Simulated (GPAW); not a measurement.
# Zr2CCl2 MXene monolayer: dipole along the normal against field, fitted and tested on a withheld row

System: Zr2CCl2 MXene monolayer, 2 Cl, 2 Zr and 1 C in the cell. Cell as run: a = 3.435, b = 3.435, c = 21.968 Å, angles 90.0, 90.0, 120.0°, 5 atoms. From the study “Zr2CCl2 MXene monolayer in an electric field”.

Method: GPAW, PAW setups; layer in a repeated cell with vacuum, relaxation of atoms and in-plane cell; induced dipole against applied field (GPAW 26.7.0). Settings shared by all rows: cutoff 500 eV. The layer's cell and atoms come from the relaxation; spin-orbit coupling and temperature are left out.

The table, with one value held back:

```tsv
field (V/Å)	dipole along the normal (e·Å)
-0.2	-0.0809
-0.1	-0.0405
-0.05	-0.0202
0	?
0.05	0.0202
0.1	0.0405
0.2	0.0809
0.3	0.1214
```

Q: Fit the rows given and predict the dipole along the normal at field = 0 V/Å.

**Law.** In a weak field the induced dipole is proportional to the field, so the points should lie on a straight line whose intercept is the permanent dipole. In symbols, p = c0 + c1 F, with dipole along the normal in e·Å.

**Fit.** Least squares on 7 rows: the means are 0.0428571 for F and 0.0173429 for the value; the sums about the means are Sxx = 0.182143 and Sxy = 0.0736971. So c1 = Sxy/Sxx = 0.404612 and c0 = 0.0173429 − c1 × 0.0428571 = 2.3529e-6.

```tsv
field (V/Å)	computed	fit	computed − fit
-0.2	-0.0809	-0.08092	0.00002
-0.1	-0.0405	-0.04046	-0.00004
-0.05	-0.0202	-0.02023	0.00003
0.05	0.0202	0.02023	-0.00003
0.1	0.0405	0.04046	0.00004
0.2	0.0809	0.08092	-0.00002
0.3	0.1214	0.12139	0.00001
```

The slope, 0.405 e Å²/V, is the response of the cell; times 14.40 eV Å it is a polarisability volume α of 5.83 Å³. Over the cell's area of 10.22 Å², 4πα/A = 7.16 Å, which in a slab model is d (1 − 1/ε).

**Prediction.** At field = 0 V/Å the law predicts 0.00000 e·Å. The computed value is 0.0007 e·Å, 0.00070 above the prediction. The row lies between fitted rows, so this is an interpolation. The miss is 24 times the rms residual of the fit, 0.00003.

Measured cost of this study's runs, whether or not they are used above (GPAW, whole script, PBE, Zr2CCl2, 5 atoms, k-mesh 12×12, cutoff 500 eV): 8 runs, 79 s to 5.1 min each, on 1 thread of Arm Neoverse V1, shared host.

[Logs are printed without paths, hosts, clocks, repeated set-up lines and the standing remarks that a program may print on its own settings, such as how far it seeks lower states.]

[Hosts, paths, dates, database ids (printed as entryN), source tags and the programs' standing remarks are cut or masked in the printed files.]
